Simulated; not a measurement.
## Slab bands of 3 layers of Cu on Au(111)

Wanted: the bands of 3 layers of Cu on Au(111), and its levels against the vacuum.

Program: an electronic-structure code. Level of theory: plane-wave DFT, PBE, built-in PAW, in the first sound run; inputs show where later runs differ. Results are calculated unless marked as measured.

This is a report of a sequence of runs, with most program output left out.

### 1. The starting structure

The cell holds 11 atoms: 8 Au and 3 Cu. Cell: a = 2.885 Å, b = 2.885 Å, c = 41.556 Å, α = 90.0°, β = 90.0°, γ = 60.0°. Vacuum lies along c.

### 2. Relaxing the slab

The structure is relaxed first, because levels and dipoles at a surface follow the positions of the outer atoms.

input.yaml reads:

```yaml
crystal:
  lattice:
    - [2.8849956672, 0.0, 0.0]
    - [1.4424978336, 2.4984795376, 0.0]
    - [0.0, 0.0, 41.5558909829]
  atoms:
    - { symbol: Au, position: [0.6666666667, 0.6666666667, 0.216575792] }
    - { symbol: Au, position: [0.0, 0.0, 0.2732606336] }
    - { symbol: Au, position: [0.3333333333, 0.3333333333, 0.3299454752] }
    - { symbol: Au, position: [0.6666666667, 0.6666666667, 0.3866303168] }
    - { symbol: Au, position: [0.0, 0.0, 0.4433151584] }
    - { symbol: Au, position: [0.3333333333, 0.3333333333, 0.5] }
    - { symbol: Au, position: [0.6666666667, 0.6666666667, 0.5566848416] }
    - { symbol: Au, position: [0.0, 0.0, 0.6133696832] }
    - { symbol: Cu, position: [0.3333333333, 0.3333333333, 0.6700545248] }
    - { symbol: Cu, position: [0.6666666667, 0.6666666667, 0.7267393664] }
    - { symbol: Cu, position: [0.0, 0.0, 0.783424208] }
kpoints:
  mp_grid: { grid: [18, 18, 1] }
hamiltonian:
  xc: pbe
scf:
  occupations: { method: fermi_dirac, width: 0.1 }
  convergence: { dr2_threshold: 1.0e-08 }
efield:
  axis: 3
  dipole_correction: true
  ramp_position: 0.97
  ramp_width: 0.06
relax:
  f_tol: 0.01
  max_steps: 60
  constraints: [{ sites: [2, 3, 4, 5] }]
output:
  write_potential: true
  write_density: true
  volumetric_format: npy
```

On the command line:

```console
$ dft run input.yaml --threads 4 --pin off --max-ram 12288MiB --backend cpu --events-out ev --progress --plain --runs-dir out
```

Elapsed: 7.6 min, on 4 threads of Arm Neoverse V1, shared host; peak memory 1.6 GiB; 30 min of CPU time.

Relaxation path:

```tsv
step	energy less that of the first step (eV)	largest force component (eV/Å)
1	0.0000	1.0980
2	-0.3777	0.8406
3	-0.6063	0.5817
4	-0.7379	0.2094
5	-0.7809	0.0507
6	-0.7909	0.0236
7	-0.7911	0.0118
8	-0.7912	0.0006
```

Forces are held to the 6 operations that the run works with; a distortion that breaks them can't arise in this run.

The atoms that moved most (Å):

```tsv
atom	dx	dy	dz	length
Cu11	0.000	0.000	-0.936	0.936
Cu10	0.000	0.000	-0.434	0.434
Au1	0.000	0.000	-0.253	0.253
Au8	0.000	0.000	0.248	0.248
Au7	0.000	0.000	0.115	0.115
Au2	0.000	0.000	-0.101	0.101
Cu9	0.000	0.000	0.027	0.027
```

This step gave:

```
energy at zero smearing        : -125068.7180 eV
work function, upper face      : 4.410 eV
work function, lower face      : 5.270 eV
dipole along the normal        : 0.03428 e·Å
step between the vacuum levels : -0.8605 eV
```

The relaxation took 8 steps and lowered the energy by 0.79 eV; the largest force on the free atoms ends at 6.0e-4 eV/Å.

The work function of the upper face is 4.41 eV.

### 3. Bands and layer weights

Projections on the atoms tell how each level spreads over the atomic layers. In a slab this thin or layered, weight on the outer layers doesn't make a level a surface state.

input.yaml reads:

```yaml
crystal:
  lattice:
    - [2.8849956672, 0.0, 0.0]
    - [1.4424978336, 2.4984795376, 0.0]
    - [0.0, 0.0, 41.5558909829]
  atoms:
    - { symbol: Au, position: [0.6666666667, 0.6666666667, 0.2104830237] }
    - { symbol: Au, position: [0.0, 0.0, 0.2708395176] }
    - { symbol: Au, position: [0.3333333333, 0.3333333333, 0.3299454752] }
    - { symbol: Au, position: [0.6666666667, 0.6666666667, 0.3866303168] }
    - { symbol: Au, position: [0.0, 0.0, 0.4433151584] }
    - { symbol: Au, position: [0.3333333333, 0.3333333333, 0.5] }
    - { symbol: Au, position: [0.6666666667, 0.6666666667, 0.5594411414] }
    - { symbol: Au, position: [0.0, 0.0, 0.619348846] }
    - { symbol: Cu, position: [0.3333333333, 0.3333333333, 0.6707034486] }
    - { symbol: Cu, position: [0.6666666667, 0.6666666667, 0.7162910754] }
    - { symbol: Cu, position: [0.0, 0.0, 0.7608904856] }
kpoints:
  mp_grid: { grid: [18, 18, 1] }
  band_path:
    path: [[0, 0, 0], [0.5, 0, 0], [0.66666667, 0.33333333, 0], [0, 0, 0]]
    npoints: 24
hamiltonian:
  xc: pbe
scf:
  occupations: { method: fermi_dirac, width: 0.05 }
  convergence: { dr2_threshold: 1.0e-09 }
efield:
  axis: 3
  dipole_correction: true
  ramp_position: 0.97
  ramp_width: 0.06
output:
  fatbands: true
  dos: { projected: true, e_range: [-8, 5] }
  write_potential: true
  write_density: true
  volumetric_format: npy
  elf: true
```

It took 3.8 min on 4 threads; peak memory 2.4 GiB.

This step gave:

- energy at zero smearing: -125068.7130 eV
- work function, upper face: 4.409 eV
- work function, lower face: 5.291 eV
- dipole along the normal: 0.03515 e·Å
- step between the vacuum levels: -0.8823 eV

The density of states has structure finer than the step of the table below, so its rows give means over 0.25 eV, whole bins alone (the curve runs from -8 to 2 eV). Peaks (eV: height): -3.470: 37.4, -2.880: 35.2, -2.270: 37.9, -2.100: 43.4, -2.010: 41.4, -1.910: 39.7, -1.710: 39.6.

The density of states by energy, zero at the Fermi level; means over each step:

energy (eV), density of states (states/eV a cell) and a bar:
```
    -7.75        1.4 
    -7.50        1.8 
    -7.25        2.9 #
    -7.00        4.7 ###
    -6.75        7.6 #####
    -6.50       11.8 #########
    -6.25       13.3 ##########
    -6.00       13.3 ##########
    -5.75       13.8 ###########
    -5.50       14.2 ###########
    -5.25       13.3 ##########
    -5.00       17.0 #############
    -4.75       18.8 ###############
    -4.50       20.5 ################
    -4.25       23.4 ###################
    -4.00       19.5 ###############
    -3.75       20.0 ################
    -3.50       25.9 #####################
    -3.25       24.9 ####################
    -3.00       26.5 #####################
    -2.75       24.9 ####################
    -2.50       21.3 #################
    -2.25       31.9 ##########################
    -2.00       36.9 ##############################
    -1.75       30.9 #########################
    -1.50       17.4 ##############
    -1.25        7.9 #####
    -1.00        4.0 ##
    -0.75        3.6 ##
    -0.50        3.4 ##
    -0.25        3.5 ##
     0.00        3.5 ##
     0.25        3.3 ##
     0.50        3.3 ##
     0.75        3.4 ##
     1.00        3.4 ##
     1.25        3.2 ##
     1.50        3.2 ##
     1.75        3.2 ##
```

Projected DOS per atom over height of the atomic layer and energy from the Fermi level. Layers: Au Au Au Au Au Au Au Au Cu Cu Cu from below.

Ten even steps from '0' (0.01 states/eV) to '9' (6.34 states/eV), each cell a mean:
```
00000000000
00000000000
00000000000
00000000000
00000000000
00000000000
00000000000
10000000457
33333322979
43223332637
42222232454
43333333462
43222233241
43333333110
23334434000
22232223000
23222223000
12222223000
02223222000
00111100000
00000000000
00000000000
```
Columns: height of the atomic layer (Å) from 8.75 to 31.6 (not evenly spaced); rows upwards: energy from the Fermi level (eV) from -7.96 to 1.95.

Shares of the projected weight; 11 atomic layers. Electronic bands along the path, in eV, zero at the Fermi level:

```tsv
point	band 102	band 103	band 104	band 105	band 106	band 107	band 108	band 109
Γ	-1.97	-1.88	-1.88	-1.77	-1.77	-1.39	-1.34	-1.34
halfway	-1.81	-1.65	-1.65	-1.30	-1.18	-0.56	0.20	1.29
M	0.10	0.48	0.69	0.93	1.11	1.14	1.20	1.35
halfway	1.33	1.41	1.52	1.67	1.86	2.08	2.36	2.66
K	2.22	2.67	2.69	2.70	3.00	3.03	3.09	3.25
halfway	-1.70	-1.55	-1.42	-1.31	-0.75	-0.12	0.66	1.80
Γ	-1.97	-1.88	-1.88	-1.77	-1.77	-1.39	-1.34	-1.34
```

Of the projections kept (top two layers, bottom two layers, interior), the largest for each band there; the rest of the weight can lie on other orbitals:

```tsv
point	band 102	band 103	band 104	band 105	band 106	band 107	band 108	band 109
Γ	bottom two layers 0.56	interior 0.60	interior 0.60	top two layers 0.80	top two layers 0.80	top two layers 0.63	top two layers 0.78	top two layers 0.78
M	interior 0.66	interior 0.58	top two layers 0.54	interior 0.91	interior 0.76	interior 0.99	interior 0.71	top two layers 0.51
K	top two layers 0.77	interior 0.99	interior 0.74	interior 0.88	interior 0.76	interior 0.39	interior 0.98	interior 0.49
Γ	bottom two layers 0.56	interior 0.60	interior 0.60	top two layers 0.80	top two layers 0.80	top two layers 0.63	top two layers 0.78	top two layers 0.78
```

Surface states, by row:

```tsv
point	level (eV from the Fermi level)	share on the top two layers	share on the bottom two layers
Γ	-2.797	0.6111	0.1426
Γ	-2.797	0.6111	0.1426
Γ	-2.016	0.9268	0.01875
Γ	-1.767	0.8031	5.80e-5
Γ	-1.767	0.8031	5.80e-5
Γ	-1.387	0.6296	0.1167
Γ	-1.34	0.7762	0
Γ	-1.34	0.7762	0
K	-2.225	0.9652	0.01872
K	-2.214	0.919	0.004164
K	-1.686	0.8096	2.00e-6
K	-1.557	0.8443	0
K	-1.539	0.9332	1.00e-6
M	-2.817	0.6014	0.06644
M	-2.105	0.8182	0.02456
M	-1.754	0.843	0.001344
M	-1.454	0.9038	2.10e-5
M	-1.308	2.20e-5	0.9989
M	-1.274	0.7618	2.40e-5
M	-0.6587	0.6171	0.16
M	1.512	0	0.7362
```

Valence density in the ca plane at fractional y = 0.000, with atoms of Au and Cu within 0.2 Å of it. It is the smooth field of the valence electrons, not physical close to the nuclei.

Ten steps, logarithmic in the rise over the least value, from '0' (0 e/Å³) to '9' (51 e/Å³), each cell a mean:
```
53100000000000001466631000000000026873000000
42101110000111001245421000000000013431000000
11011221001122100112110011100111001110000000
00012321101232100001000011101111000000000000
10012221001222100011100011100111000000000000
21001111000111100133310000000000011220000000
52100000000010001356531000000000015752000000
63100000000000001467641000000000037984000000
```
Columns run along c (16.0 Å, from fractional 0.45 to 0.84 of the cell), rows up along a (2.9 Å). Atoms in or near the plane, at fractional coordinates: Au at (0.62, 0.00), Cu at (0.76, 0.00).

Electrostatic potential energy in the ca plane at fractional y = 0.000, with atoms of Au and Cu within 0.2 Å of it. With pseudopotentials it is smooth inside the atoms' cores, unlike the true potential.

Ten even steps from '0' (-40 eV) to '9' (14 eV), each cell a mean:
```
04899999999999997200038999999999950004899999
37898889999888998621268999999999984347999999
78987668998767899876789987899878998889999999
99986457898545899998999876788767899999999999
89987557998656899988899877898877999999999999
58998778999878899743579988999888987568999999
15899899999999998400048999999999962015899999
03899999999999997200028999999999950003899999
```
Columns run along c (16.0 Å, from fractional 0.45 to 0.84 of the cell; values clipped at the 3rd and 97th percentile), rows up along a (2.9 Å). Atoms in or near the plane, at fractional coordinates: Au at (0.62, 0.00), Cu at (0.76, 0.00).

ELF in the ca plane at fractional y = 0.000, with atoms of Au and Cu within 0.2 Å of it. It is the smooth field of the valence electrons, not physical close to the nuclei.

Ten even steps from '0' (0.01) to '9' (0.85), each cell a mean:
```
64222221111222223577653222222222224752110000
53222222112222222456543211122112222221110000
32223433222343222233322111122111222111110000
22224543223444321222222111122111122222210000
22223443222444321223222111122111122222210000
43223332212333222345432211122111221211110000
64222222111222222567643221222222223532110000
75222221111222223578753222222222225972110000
```
Columns run along c (16.0 Å, from fractional 0.45 to 0.84 of the cell), rows up along a (2.9 Å). Atoms in or near the plane, at fractional coordinates: Au at (0.62, 0.00), Cu at (0.76, 0.00).

The work function of the upper face is 4.41 eV.

### 4. With spin-orbit coupling

This step: plane-wave DFT, PBE, fully relativistic PAW with spin-orbit coupling.

Heavy atoms split their bands by spin-orbit coupling, so the bands are run again with fully relativistic files.

input.yaml, the sections that differ from step 3:

```yaml
hamiltonian:
  xc: pbe
  pseudopotentials: { kind: paw_fr }
magnetization:
  noncollinear: true
  spin_orbit: true
scf:
  occupations: { method: fermi_dirac, width: 0.05 }
  convergence: { dr2_threshold: 1.0e-08 }
output:
  fatbands: true
  write_potential: true
  write_density: true
  volumetric_format: npy
kpoints:
  mp_grid: { grid: [18, 18, 1] }
  band_path:
    path: [[0, 0, 0], [0.5, 0, 0], [0.66666667, 0.33333333, 0], [0, 0, 0]]
    npoints: 14
# crystal, efield: as in step 3
```

It took 26 min on 4 threads; peak memory 8 GiB.

This step gave:

* energy at zero smearing: -125369.6533 eV
* work function, lower face: 5.314 eV
* dipole along the normal: 0.03607 e·Å
* step between the vacuum levels: -0.9056 eV

Shares of the projected weight; 11 atomic layers. Electronic bands along the path, in eV, zero at the Fermi level:

```tsv
point	band 207	band 208	band 209	band 210	band 211	band 212	band 213	band 214
Γ	-1.71	-1.71	-1.67	-1.67	-1.59	-1.59	-1.46	-1.46
halfway	-1.55	-1.55	-1.29	-1.29	-1.10	-1.10	-0.52	-0.52
M	0.66	0.66	0.84	0.84	0.94	0.94	1.06	1.06
halfway	1.47	1.48	1.62	1.64	1.80	1.82	2.01	2.04
K	2.63	2.63	2.65	2.65	2.96	2.97	2.99	2.99
halfway	-1.41	-1.39	-1.24	-1.21	-0.70	-0.68	-0.10	-0.09
Γ	-1.71	-1.71	-1.67	-1.67	-1.59	-1.59	-1.46	-1.46
```

Of the projections kept (top two layers, bottom two layers, interior), the largest for each band there; the rest of the weight can lie on other orbitals:

```tsv
point	band 207	band 208	band 209	band 210	band 211	band 212	band 213	band 214
Γ	top two layers 0.88	top two layers 0.88	interior 0.53	interior 0.53	bottom two layers 0.66	bottom two layers 0.66	top two layers 0.68	top two layers 0.68
M	top two layers 0.64	top two layers 0.64	interior 0.94	interior 0.94	interior 0.61	interior 0.61	interior 0.98	interior 0.98
K	interior 0.75	interior 0.75	interior 0.88	interior 0.88	interior 0.70	interior 0.75	interior 0.41	bottom two layers 0.44
Γ	top two layers 0.88	top two layers 0.88	interior 0.53	interior 0.53	bottom two layers 0.66	bottom two layers 0.66	top two layers 0.68	top two layers 0.68
```

Surface states, by row:

```tsv
point	level (eV from the Fermi level)	share on the top two layers	share on the bottom two layers
Γ	-2.849	0.785	4.46e-4
Γ	-2.849	0.785	4.46e-4
Γ	-2.827	0.3905	0.3511
Γ	-2.827	0.3905	0.3511
Γ	-2.587	0.6402	0.04047
Γ	-2.587	0.6402	0.04047
Γ	-2.057	0.5983	0.1753
Γ	-2.057	0.5983	0.1753
Γ	-2.03	0.5461	0.1703
Γ	-2.03	0.5461	0.1703
Γ	-1.714	0.8836	0.001881
Γ	-1.714	0.8836	0.001881
Γ	-1.593	0.008823	0.6616
Γ	-1.593	0.008823	0.6616
Γ	-1.457	0.6839	0.07059
Γ	-1.457	0.6839	0.07059
Γ	-1.343	0.7873	0.02071
Γ	-1.343	0.7873	0.02071
Γ	-1.283	0.7491	6.00e-6
Γ	-1.283	0.7491	6.00e-6
Γ	-0.4446	0.02028	0.6612
Γ	-0.4446	0.02028	0.6612
K	-2.83	0	0.9943
K	-2.344	0.9498	6.33e-5
K	-2.23	0.87	0.006147
K	-2.173	0.8677	0.007697
K	-2.139	0.794	0.05471
K	-2.031	0.001448	0.689
K	-1.694	0.7661	6.02e-6
K	-1.647	0.8821	1.00e-6
K	-1.553	0.8223	0
K	-1.536	0.8676	0
K	-1.524	0.8758	1.00e-6
K	-1.508	0.9502	0
M	-2.131	0.7549	0.03356
M	-2.131	0.7549	0.03356
M	-1.423	0.5906	0.1149
M	-1.423	0.5906	0.1149
M	-0.7759	0.4516	0.2601
M	-0.7759	0.4516	0.2601
```

The work function of the upper face is 4.41 eV.

### 5. Close to the zone centre

A Rashba splitting shows at small k, so a short path out of the zone centre is sampled finely.

Changes to input.yaml since step 4:

```diff
@@ -38,4 +38,2 @@
   mp_grid: { grid: [18, 18, 1] }
-  band_path:
-    path: [[0, 0, 0], [0.5, 0, 0], [0.66666667, 0.33333333, 0], [0, 0, 0]]
-    npoints: 14
+  band_path: { path: [[0, 0, 0], [0.1193, 0, 0]], npoints: 30 }
```

The job ended after 22 min (4 threads; peak memory 8 GiB).

Shares of the projected weight; 11 atomic layers. The electronic bands at the labelled points (eV, zero at the Fermi level):

```tsv
point	band 217	band 218	band 219	band 220	band 221	band 222	band 223	band 224
Γ	-1.28	-1.28	-0.44	-0.44	0.66	0.66	3.50	3.50
halfway	-0.92	-0.90	-0.18	-0.02	0.82	0.85	3.53	3.53
end	-0.22	-0.22	0.55	0.72	1.28	1.34	3.62	3.63
```

Of the projections kept (top two layers, bottom two layers, interior), the largest for each band there; the rest of the weight can lie on other orbitals:

```tsv
point	band 217	band 218	band 219	band 220	band 221	band 222	band 223	band 224
Γ	top two layers 0.75	top two layers 0.75	bottom two layers 0.66	bottom two layers 0.66	interior 0.51	interior 0.51	interior 0.92	interior 0.92
end	interior 0.59	interior 0.57	interior 0.58	interior 0.54	interior 0.55	interior 0.56	interior 0.93	interior 0.92
```

Surface states, by row:

```tsv
point	level (eV from the Fermi level)	share on the top two layers	share on the bottom two layers
end	-2.55	0.6663	0.04188
end	-2.543	0.6905	0.01907
end	-1.998	0.6591	0.03706
end	-1.82	0.1902	0.4808
end	-1.75	0.4632	0.2152
end	-1.709	0.7974	0.02044
end	-1.701	0.7586	0.03054
end	-1.635	0.6597	0.06913
end	-1.615	0.6368	0.1164
end	-1.317	0.7626	0.004345
end	-1.311	0.764	0.01063
Γ	-2.849	0.785	4.46e-4
Γ	-2.849	0.785	4.46e-4
Γ	-2.827	0.3905	0.3511
Γ	-2.827	0.3905	0.3511
Γ	-2.587	0.6402	0.04047
Γ	-2.587	0.6402	0.04047
Γ	-2.057	0.5983	0.1753
Γ	-2.057	0.5983	0.1753
Γ	-2.03	0.5461	0.1703
Γ	-2.03	0.5461	0.1703
Γ	-1.714	0.8836	0.001881
Γ	-1.714	0.8836	0.001881
Γ	-1.593	0.008823	0.6616
Γ	-1.593	0.008823	0.6616
Γ	-1.457	0.6839	0.07059
Γ	-1.457	0.6839	0.07059
Γ	-1.343	0.7873	0.02071
Γ	-1.343	0.7873	0.02071
Γ	-1.283	0.7491	6.00e-6
Γ	-1.283	0.7491	6.00e-6
Γ	-0.4446	0.02028	0.6612
Γ	-0.4446	0.02028	0.6612
```

The levels on this short path go into the next step.

### 6. Spin splitting

This step: plane-wave DFT, PBE, fully relativistic PAW with spin-orbit coupling; spin splitting near the zone centre.

Levels that meet at the zone centre are followed outwards; a split that grows in proportion to k gives the Rashba parameter as ΔE/2k.

This step gave:

```
largest split over 2k that stays linear in k : 0.7949 eV Å
```

Groups of levels that meet at the zone centre and whose split, tested at two k, grows in proportion to k or stays under 1 meV; groups that fail this test are left out. Spin splitting, by row:

```tsv
level at the first point (eV from the Fermi level)	states	split at k = 0.030 1/A (eV)	split over 2k (eV Å)
-2.307	2	0.0348	0.58
-2.005	2	6.00e-4	0
-1.675	2	0.0068	0.1133
-1.593	2	0.0016	0.02666
-0.4446	2	0.0477	0.7949
0.6559	2	0.007	0.1167
```

(Part 1 of 2 ends here.)

[Logs are printed without paths, hosts, clocks, repeated set-up lines and the standing remarks that a program may print on its own settings, such as how far it seeks lower states.]

[Hosts, paths, dates, database ids (printed as entryN), source tags and the programs' standing remarks are cut or masked in the printed files.]

[Maps of the electrostatic potential energy from the program leave out the sawtooth potential of an applied field or a dipole correction, so their vacuum need not be flat; planar profiles and work functions include it.]

[The density of states shown here was stored with 400 of the rows of the run's finer table, so its peaks can read low, often by over a quarter, or be missed, and its means over a window can be off by a tenth or more.]
